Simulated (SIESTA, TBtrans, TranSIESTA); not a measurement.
# Green-function transport: two V(100) faces with their outer planes 4.3 Å apart, part 2 of 2

Aim: the current through two V(100) faces with their outer planes 4.3 Å apart as the bias grows, with the potential solved under bias. The current runs along the third cell vector; the first and last atoms are layers of the leads.

SIESTA 5.4.2, TranSIESTA 5.4.2 and TBtrans 5.4.2; LDA, numerical atomic orbitals (DZP), PseudoDojo norm-conserving files converted to PSML; Green functions with half-infinite leads (the session's first sound run).

So far. Step 2 (Bulk run of the lead): SIESTA lists orbital radii in bohr. The longest on the lead's atoms, 7.30 bohr, is 3.86 Å, so two such orbitals overlap up to 7.72 Å; the nearest atoms of layers two apart are 10.68 Å apart. The projectors of the pseudopotentials let the Hamiltonian reach a little farther than the overlap. Step 3 (The junction at zero bias): The open region is not held to a fixed charge; it ends 0.0015 electron under neutrality, which is small.

### Step 4. Transmission at zero bias

This step: LDA, numerical atomic orbitals (DZP), PseudoDojo norm-conserving files converted to PSML; open system by non-equilibrium Green functions (TBtrans 5.4.2).

T(E) comes from the Green function of the saved Hamiltonian with both leads attached, energy by energy.

TBT.fdf reads:

```
TS.Voltage 0 eV
%block TBT.k
  18 0 0 0.0
  0 18 0 0.0
  0 0 1 0.0
%endblock TBT.k
%block TBT.Contour.line
  from -1.02 eV to 1.02 eV
  delta 0.04 eV
  method mid-rule
%endblock TBT.Contour.line
TBT.T.Bulk true
TBT.DOS.Gf true
TBT.T.Eig 0
TBT.Elecs.Eta 0.0001 eV
%include DEV.fdf
```

Run with:

```bash
$ OMP_NUM_THREADS=1 mpirun -n 4 tbtrans TBT.fdf > main.tbt0.out
```

Output:

```text
[set-up: chosen lines alone; mixer, timer, moment and ruler lines and repeats of a warning are left out throughout]
                           *  WELCOME TO TBtrans  *
reinit: Reading from file TBT.fdf
reinit: System Label: DEV
tbt: Number of transport k-points = 164
tbt: Electronic temperature (reference)             =  300.0000 K
tbt: No applied bias
tbt:           >> Electrodes <<
tbt: >> Left
tbt:   Chemical shift                               =    0.000000 eV
tbt:   Electronic temperature                       =  300.000000 K
tbt:   Electrode self-energy imaginary Eta          =  0.1000E-03 eV
tbt: >> Right
tbt:   Chemical shift                               =    0.000000 eV
tbt:   Electronic temperature                       =  300.000000 K
tbt:   Electrode self-energy imaginary Eta          =  0.1000E-03 eV
ts:              >> TBtrans contour <<
 Left principal cell is perfect!
 Right principal cell is perfect!
Region (4): [A]-device
  [ 7 -- 10 ]
  [ 1 -- 6 ]
  [ 7 -- 9 ]
  [ 11 -- 16 ]
  [ 8 -- 10 ]
Region (3): [TRI] device region
tbt: [memory] sum of electrode and sparse: 8.489 MB
tbt: Estimated file size of DEV.TBT.nc: 9.804 MB
[...]
Currents (ensure entire Fermi function window):
Left -> Right, V [V] / I [A]:  0.00000     V /  0.00000     A
Left -> Right, V [V] / P [W]:  0.00000     V /  0.00000     W
```

Run time: 5.6 min. Hardware: 4 MPI ranks of Arm Neoverse V1, shared host; peak memory 0.21 GiB.

This step gave:

```
transmission at the Fermi level : 0.2249
open channels of the lead       : 2.561
conductance                     : 0.2313 G₀
conductance per area            : 2.00e14 S/m²
```

One spin. Table of transmission by energy, zero at the Fermi level:

| energy (eV) | transmission |
| --- | --- |
| -1.000 | 0.0959 |
| -0.920 | 0.133 |
| -0.880 | 0.162 |
| -0.800 | 0.224 |
| -0.720 | 0.284 |
| -0.640 | 0.257 |
| -0.600 | 0.236 |
| -0.520 | 0.169 |
| -0.440 | 0.148 |
| -0.360 | 0.184 |
| -0.320 | 0.198 |
| -0.240 | 0.218 |
| -0.160 | 0.217 |
| -0.120 | 0.229 |
| -0.040 | 0.217 |
| 0.000 | 0.225 |
| 0.040 | 0.247 |
| 0.120 | 0.272 |
| 0.160 | 0.312 |
| 0.200 | 0.337 |
| 0.240 | 0.319 |
| 0.320 | 0.251 |
| 0.360 | 0.199 |
| 0.440 | 0.206 |
| 0.520 | 0.214 |
| 0.600 | 0.213 |
| 0.640 | 0.221 |
| 0.680 | 0.222 |
| 0.720 | 0.205 |
| 0.800 | 0.170 |
| 0.880 | 0.171 |
| 0.920 | 0.171 |
| 1.000 | 0.163 |

At the mean Fermi level; k in fractions of b1, b2. Transmission by k, the first 40 of 164 rows:

```csv
k1,k2,weight,t
-0.4444,0,0.006173,0.4853
-0.3889,0,0.006173,0.2434
-0.3333,0,0.006173,0.1069
-0.2778,0,0.006173,0.07898
-0.2222,0,0.006173,0.9701
-0.1667,0,0.006173,0.1106
-0.1111,0,0.006173,0.006493
-0.05556,0,0.006173,7.09e-6
0,0,0.003086,2.70e-8
0.5,0,0.003086,0.5261
-0.4444,0.05556,0.006173,0.5329
-0.3889,0.05556,0.006173,0.4798
-0.3333,0.05556,0.006173,0.3873
-0.2778,0.05556,0.006173,0.197
-0.2222,0.05556,0.006173,0.9498
-0.1667,0.05556,0.006173,0.8366
-0.1111,0.05556,0.006173,0.1496
-0.05556,0.05556,0.006173,2.97e-6
0,0.05556,0.006173,7.09e-6
0.05556,0.05556,0.006173,2.97e-6
0.1111,0.05556,0.006173,0.1496
0.1667,0.05556,0.006173,0.8366
0.2222,0.05556,0.006173,0.9498
0.2778,0.05556,0.006173,0.197
0.3333,0.05556,0.006173,0.3873
0.3889,0.05556,0.006173,0.4798
0.4444,0.05556,0.006173,0.5329
0.5,0.05556,0.006173,0.4525
-0.4444,0.1111,0.006173,0.3171
-0.3889,0.1111,0.006173,0.6107
-0.3333,0.1111,0.006173,0.4592
-0.2778,0.1111,0.006173,0.1803
-0.2222,0.1111,0.006173,0.4094
-0.1667,0.1111,0.006173,0.889
-0.1111,0.1111,0.006173,0.9891
-0.05556,0.1111,0.006173,0.1496
0,0.1111,0.006173,0.006493
0.05556,0.1111,0.006173,0.1496
0.1111,0.1111,0.006173,0.9891
0.1667,0.1111,0.006173,0.889
```

Mulliken DOS an atom, one spin over height of the atomic layer and energy from the Fermi level.

Ten even steps from '_' (0.14 states/eV) to '@' (1.88 states/eV), each cell a mean:
```
__....__
__....__
__....__
__::::__
__----__
__----__
..####..
::####::
--@@@@--
::****::
::----::
::----::
::----::
::====::
--====--
::----::
::----::
--****--
--****--
--++++--
--====--
==++++==
```
Columns: height of the atomic layer (Å) from 9.72 to 17.0 (not evenly spaced); rows upwards: energy from the Fermi level (eV) from -1 to 1.

One spin. Open channels of the lead against energy, zero at the Fermi level:

| energy (eV) | open channels of the lead |
| --- | --- |
| -1.000 | 1.97 |
| -0.960 | 1.85 |
| -0.880 | 2.04 |
| -0.840 | 2.13 |
| -0.800 | 2.08 |
| -0.720 | 2.21 |
| -0.680 | 2.24 |
| -0.640 | 2.30 |
| -0.560 | 2.20 |
| -0.520 | 2.40 |
| -0.440 | 2.18 |
| -0.400 | 2.28 |
| -0.360 | 2.48 |
| -0.280 | 2.84 |
| -0.240 | 2.89 |
| -0.200 | 2.82 |
| -0.120 | 2.78 |
| -0.080 | 2.78 |
| -0.040 | 2.72 |
| 0.000 | 2.56 |
| 0.040 | 2.44 |
| 0.080 | 2.30 |
| 0.120 | 2.25 |
| 0.200 | 2.12 |
| 0.240 | 1.97 |
| 0.280 | 1.85 |
| 0.360 | 1.45 |
| 0.400 | 1.30 |
| 0.440 | 1.28 |
| 0.520 | 1.20 |
| 0.560 | 1.23 |
| 0.640 | 1.21 |
| 0.680 | 1.07 |
| 0.720 | 1.12 |
| 0.800 | 1.10 |
| 0.840 | 1.12 |
| 0.880 | 1.14 |
| 0.960 | 1.10 |
| 1.000 | 1.05 |

One spin; device region. Density of states, device against energy, zero at the Fermi level; read off at these points:

```
energy (eV)  density of states, device (states/eV)
     -1.000                                   3.38
     -0.960                                   4.33
     -0.880                                   3.36
     -0.840                                   3.21
     -0.800                                   4.06
     -0.720                                   4.54
     -0.680                                   3.52
     -0.640                                   3.46
     -0.600                                   5.24
     -0.560                                   2.88
     -0.520                                   2.72
     -0.440                                   2.59
     -0.400                                   2.64
     -0.360                                   2.98
     -0.280                                   3.25
     -0.240                                   2.95
     -0.200                                   3.01
     -0.120                                   2.77
     -0.080                                   2.68
     -0.040                                   2.57
      0.000                                   2.87
      0.040                                   2.74
      0.080                                   2.73
      0.120                                   2.85
      0.200                                   4.65
      0.240                                   5.70
      0.280                                   4.82
      0.360                                   3.40
      0.400                                   3.27
      0.440                                   4.09
      0.520                                   2.15
      0.560                                   1.69
      0.640                                   1.93
      0.680                                   1.51
      0.720                                   1.38
      0.800                                   1.23
      0.840                                   1.25
      0.880                                   1.12
      0.960                                   1.16
      1.000                                   1.08
```

The conductance is 0.231 G0. By hand: With G0 = 2e²/h = 77.48 µS, G = 0.231 × 77.48 µS = 17.9 µS, a resistance of 55.8 kΩ a cell. Per area that is a resistance of 0.00499 Ω µm², or 4.54 fΩ m² once the contact resistance of the lead's 2.565 channels (thermal mean) is taken off.

### Step 5. The open system under bias

This step: LDA, numerical atomic orbitals (DZP), PseudoDojo norm-conserving files converted to PSML; open system by non-equilibrium Green functions (TranSIESTA 5.4.2).

The lower lead's level is set to +0.15 eV and the upper one's to -0.15 eV. The run starts from the density of the voltage before, since a large jump in bias often fails to converge.

DEV.fdf reads:

```
SystemLabel DEV
NumberOfAtoms 16
NumberOfSpecies 1
%block ChemicalSpeciesLabel
  1 23 V
%endblock ChemicalSpeciesLabel
LatticeConstant 1.0 Ang
%block LatticeVectors
  2.990000 0.000000 0.000000
  0.000000 2.990000 0.000000
  0.000000 0.000000 26.725000
%endblock LatticeVectors
AtomicCoordinatesFormat Ang
%block AtomicCoordinatesAndAtomicSpecies
  0.000000 0.000000 0.747500 1
  1.495000 1.495000 2.242500 1
  0.000000 0.000000 3.737500 1
  1.495000 1.495000 5.232500 1
  0.000000 0.000000 6.727500 1
  1.495000 1.495000 8.222500 1
  0.000000 0.000000 9.717500 1
  1.495000 1.495000 11.212500 1
  0.000000 0.000000 15.512500 1
  1.495000 1.495000 17.007500 1
  0.000000 0.000000 18.502500 1
  1.495000 1.495000 19.997500 1
  0.000000 0.000000 21.492500 1
  1.495000 1.495000 22.987500 1
  0.000000 0.000000 24.482500 1
  1.495000 1.495000 25.977500 1
%endblock AtomicCoordinatesAndAtomicSpecies
XC.Functional LDA
XC.Authors PW92
PAO.BasisSize DZP
PAO.EnergyShift 0.01 Ry
PAO.SplitNorm 0.15
Mesh.Cutoff 300 Ry
ElectronicTemperature 300 K
Spin non-polarized
MaxSCFIterations 120
SCF.MustConverge true
SCF.DM.Tolerance 0.002
SCF.H.Tolerance 0.03 eV
TS.SCF.DM.Tolerance 0.0001
TS.SCF.H.Tolerance 3.675e-04 Ry
SCF.Mixer.Method Pulay
SCF.Mixer.Weight 0.05
SCF.Mixer.History 4
WriteMullikenPop 1
%block kgrid.MonkhorstPack
  10 0 0 0.0
  0 10 0 0.0
  0 0 2 0.0
%endblock kgrid.MonkhorstPack
%block TS.Elecs
  Left
  Right
%endblock TS.Elecs
%block TS.Elec.Left
  HS ELEC.TSHS
  DM-init bulk
  chemical-potential Left
  semi-inf-direction -A3
  electrode-position 1
  bulk true
  Eta 0.0001 eV
  Out-of-core true
  tbt.Out-of-core false
%endblock TS.Elec.Left
%block TS.Elec.Right
  HS ELEC.TSHS
  DM-init bulk
  chemical-potential Right
  semi-inf-direction +A3
  electrode-position end -1
  bulk true
  Eta 0.0001 eV
  Out-of-core true
  tbt.Out-of-core false
%endblock TS.Elec.Right
%block TS.ChemPots
  Left
  Right
%endblock TS.ChemPots
%block TS.ChemPot.Left
  mu V/2
  contour.eq
    begin
      C-Left
      T-Left
    end
%endblock TS.ChemPot.Left
%block TS.Contour.C-Left
  part circle
  from -90.0 eV + V/2 to -10 kT + V/2
  points 40
  method g-legendre
%endblock TS.Contour.C-Left
%block TS.Contour.T-Left
  part tail
  from prev to inf
  points 10
  method g-fermi
%endblock TS.Contour.T-Left
%block TS.ChemPot.Right
  mu -V/2
  contour.eq
    begin
      C-Right
      T-Right
    end
%endblock TS.ChemPot.Right
%block TS.Contour.C-Right
  part circle
  from -90.0 eV - V/2 to -10 kT - V/2
  points 40
  method g-legendre
%endblock TS.Contour.C-Right
%block TS.Contour.T-Right
  part tail
  from prev to inf
  points 10
  method g-fermi
%endblock TS.Contour.T-Right
TS.Elecs.Neglect.Principal true
TS.Contours.Eq.Pole 2.5 eV
%block TS.Contours.nEq
  neq
%endblock TS.Contours.nEq
%block TS.Contour.nEq.neq
  part line
  from -|V|/2 - 5 kT to |V|/2 + 5 kT
  delta 0.02 eV
  method mid-rule
%endblock TS.Contour.nEq.neq
Diag.ParallelOverK true
SaveElectrostaticPotential true
DM.UseSaveDM true
SolutionMethod transiesta
TS.Voltage 0.3 eV
TS.SCF.dQ.Converge false
TS.Contours.nEq.Eta 0.005 eV
```

Run with:

```bash
$ OMP_NUM_THREADS=1 mpirun -n 4 siesta DEV.fdf > main.scf0.3.out
```

Output:

```text
[set-up: chosen lines alone; mixer, timer, moment and ruler lines and repeats of a warning are left out throughout]
                           *  WELCOME TO SIESTA  *
reinit: Reading from file DEV.fdf
reinit: System Label: DEV
Semicore shell(s) with  8 electrons included in the valence for V
# WARNING: This information might be incomplete!
siesta: System type = bulk
initatomlists: Number of atoms, orbitals, and projectors:     16   304   288
redata: Spin configuration                          = none
redata: Mesh Cutoff                                 =   300.0000 Ry
redata: Max. number of SCF Iter                     =      120
Total number of electrons:   208.000000
siesta: k-grid: Number of k-points = 116
Electrode: Left has very few k-points in the semi-infinite direction, at least 20 is recommended.
ts: Voltage                                         =    0.3000 Volts
ts: Electronic temperature                          =  300.000000 K
ts: Solution method                                 =    BTD
ts:           >> Electrodes <<
ts: >> Left
ts:   Semi-infinite direction for electrode         = negative wrt. E3
ts:   Chemical shift                                =    0.150000 eV
ts:   Electronic temperature                        =  300.000000 K
ts:   Bulk H, S in electrode region                 =    T
ts: >> Right
ts:   Semi-infinite direction for electrode         = positive wrt. E3
ts:   Chemical shift                                =   -0.150000 eV
ts:   Electronic temperature                        =  300.000000 K
ts:   Bulk H, S in electrode region                 =    T
ts:            >> Residual contour <<
ts:    Number of poles                              =   16
ts:    Number of poles                              =   16
ts:          >> Equilibrium contour <<
ts:         >> non-Equilibrium contour <<
 Left principal cell is perfect!
 Right principal cell is perfect!
Attempting to read DM, EDM from TSDE file... Succeeded...
                     *  WELCOME TO TRANSIESTA  *
InitMesh: MESH = 32 x 32 x 288 = 294912
InitMesh: Mesh cutoff (required, used) =   300.000   316.563 Ry
[...]
transiesta: Charge distribution, target =    208.00000
Total charge                  [Q]  :    207.99843
Device                        [D]  :     50.66840
Left                          [E1] :    76.71966
Left                 / device [C1] :     1.30519
Right                         [E2] :    76.71966
Right                / device [C2] :     1.30518
Other                         [O]  :      1.28034
Excess charge                [dQ]  : -1.57042E-03
ts-q:         D        E1        C1        E2        C2         dQ
ts-q:    55.063    76.720     1.500    76.720    -9.677 -0.639E+01
[...]
iscf     Eharris(eV)        E_KS(eV)     FreeEng(eV)     dDmax    Ef(eV) dHmax(eV)
ts-scf:    1   -38356.757877   -41017.034960   -41017.034960  3.281782 -7.026849359.449497
ts-q:   156.372    76.720  -155.739    76.720     2.179 -0.505E+02
ts-scf:    2   397452.789352    89095.454208    89095.454208 74.097319 -7.026849**********
[... further lines left out ...]
ts-scf:  118   -42133.426453   -42134.799541   -42134.799541  0.010966 -7.026849  0.524266
ts-q:    50.577    76.720     1.267    76.720     1.287 -0.149E+00
ts-scf:  119   -42130.966541   -42133.260526   -42133.260526  0.016273 -7.026849  6.162440
ts-q:    50.712    76.720     1.287    76.720     1.296  0.150E-01
ts-scf:  120   -42137.268338   -42135.322482   -42135.322482  0.010745 -7.026849  0.990905
SCF_NOT_CONV: SCF did not converge in maximum number of steps (required).
[...]
Stopping Program from Node:    1
```

It took 40 min on 4 MPI ranks; peak memory 0.85 GiB.

No converged result was reached; the numbers in the log don't describe the system.

Under bias the cycle did not settle; smaller steps in voltage or gentler mixing are the usual cure. The sweep ends here.

### Step 6. Summary of results

```
conductance, first run : 0.231 G₀
```

What this shows: The zero-bias conductance is 0.231 G0; for this first case no current-voltage curve was obtained, because fewer than two biased runs ended. The junction passes 9.0 % of what the lead's channels allow. The geometry stands as built, unrelaxed. In the case first run T(E) doesn't run one way near the Fermi level; it lies from 0.22 to 0.26 within 0.08 eV. The transverse mesh and the energy step were not refined, so the conductance is not shown to be converged. TranSIESTA warns that the electrodes have fewer than the 20 k-points along the current that it recommends.

[Logs are printed without paths, hosts, clocks, repeated set-up lines and the standing remarks that a program may print on its own settings, such as how far it seeks lower states.]

[Hosts, paths, dates, database ids (printed as entryN), source tags and the programs' standing remarks are cut or masked in the printed files.]

[The hand estimate by Mott's formula is printed only where it lies within 25 % of the full integral.]
